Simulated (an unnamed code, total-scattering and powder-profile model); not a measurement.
## Cell from a noisy scan: Ti2Si2Pb

Simulated profile: kinematic lines, pseudo-Voigt shape with a Gaussian part from the instrument and a Lorentzian part 0.9λ/(D cos θ) + 4ε tan θ from the sample; no absorption or asymmetry.

Set-up: Co Kα1+Kα2 X-rays, λ = 1.789 Å (Kα1); 5° to 80° in steps of 0.013°; instrument width H² = U tan²θ + V tan θ + W with U = 0.00943, V = -0.00512, W = 0.00784 deg²; strongest peak 3000 counts, Poisson noise, background 5 % of it at low angle. The phase is pure Ti2Si2Pb. The structure is made up (other elements in a known structure type) and was relaxed with DFT (PBE) in that symmetry; it need not be stable. Peaks picked from the smoothed scan:

```
2θ (°)  height  FWHM (°)
19.608    17.9     0.400
25.947    72.8     0.404
34.203    19.8     0.421
38.431    58.9     0.356
39.710   100.0     0.447
49.116    29.6     0.456
53.383     6.8     0.428
56.459    32.7     0.525
64.029    21.2     0.520
64.945    11.7     0.314
72.032    15.3     0.582
75.419     2.1     0.494
78.098    16.8     0.584
```

Picked widths are read at half the prominence, so those of peaks with close neighbours or at the end of the range are artefacts. Each line has a Kα2 partner, which isn't picked apart here.

**Task.** Index the well-separated peaks and refine the cell.

On tetragonal axes (1/d² = (h² + k²)/a² + l²/c²) the peaks free of neighbours at other d are 19.608° = 002, 25.947° = 101, 34.203° = 110, 38.431° = 103, 49.116° = 200, 75.419° = 222. Least squares on the picked positions gives a = 4.3054 Å, c = 10.5118 Å, r.m.s. 0.0156° in 2θ. The other picked peaks are weak, overlap or lie at the end of the range, and are left out of the fit. Where Kα1 and Kα2 aren't resolved the maximum lies above the Kα1 position, which biases the cell low.

The simulation used a = 4.3075 Å, c = 10.5266 Å in I4/mmm, with crystallites of 25 nm; 20 lines above 0.2 % of the strongest lie in the range and 13 maxima were picked. The fitted edges miss the true ones by up to 0.0147 Å.

All indices obey h+k+l=2n, so the lattice is body-centred (I). The space group sets no further condition on zones or rows. Absences alone leave I4, I-4, I4/m, I422, I4mm, I-4m2, I-42m and I4/mmm; intensities must choose among them.

Cost of the run (unnamed code, cell relaxation, PBE, Ti2Si2Pb, 5 atoms, k-mesh 9×9×9, cutoff 420 eV): 13 s of wall time on 4 threads of Arm Neoverse V2, shared host.

[Logs are printed without paths, hosts, clocks, repeated set-up lines and the standing remarks that a program may print on its own settings, such as how far it seeks lower states.]

[A formula made up here can match a known compound.]
